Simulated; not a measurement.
Au(111)-(√3×√3)R30°-Ge surface alloy: electronic bands.

Level of theory: plane-wave DFT, LDA, built-in PAW. Run with cutoff 420 eV, 12×12×1 k-mesh, Fermi-Dirac occupations, smearing width 0.05 eV, surface Au(111)-(√3×√3)R30°-Ge surface alloy, PAW set soft 2. The program's warnings: xc potential rough in thin density. The in-plane lattice is held at a typed value, so part of the relaxation answers the strain against the functional's own lattice constant. Image-potential states are missing at this level, since the potential falls off too fast in the vacuum.

The electronic bands at the labelled points (eV, zero at the Fermi level):

```csv
point,band 138,band 139,band 140,band 141,band 142,band 143,band 144,band 145
Γ,-0.35,1.72,1.72,2.40,2.40,2.62,2.78,2.96
halfway,-0.11,0.05,0.20,0.66,1.11,1.37,1.65,1.94
M,-1.18,-0.76,-0.46,-0.34,0.26,0.84,0.98,1.32
halfway,-1.62,-1.35,-0.93,-0.60,-0.39,0.66,1.16,1.43
K,-1.82,-1.74,-1.74,-0.61,-0.11,-0.11,1.24,1.82
halfway,-0.33,-0.11,-0.10,0.51,0.66,1.32,1.41,1.93
Γ,-0.35,1.72,1.72,2.40,2.40,2.62,2.78,2.96
```

Question: Read off the main features.

An even count of 280 valence electrons could fill 140 bands, but bands overlap in energy here, so the system is a metal. Of the bands kept, 6 cross the Fermi level on this path.

Measured cost of this study's runs, whether or not they are used above (GeAu14, 15 atoms, k-mesh 12×12×1, cutoff 420 eV), all on 4 threads of Arm Neoverse V1, shared host:

| run | level | runs | wall time |
| --- | --- | --- | --- |
| relaxation of atoms | LDA | 1 | 5.9 min |
| SCF, bands and DOS | LDA | 1 | 8.2 min |
| SCF and bands | PBE, spin-orbit | 2 | 44 to 55 min each |

[Logs are printed without paths, hosts, clocks, repeated set-up lines and the standing remarks that a program may print on its own settings, such as how far it seeks lower states.]

[Hosts, paths, dates, database ids (printed as entryN), source tags and the programs' standing remarks are cut or masked in the printed files.]

[Maps of the electrostatic potential energy from the program leave out the sawtooth potential of an applied field or a dipole correction, so their vacuum need not be flat; planar profiles and work functions include it.]
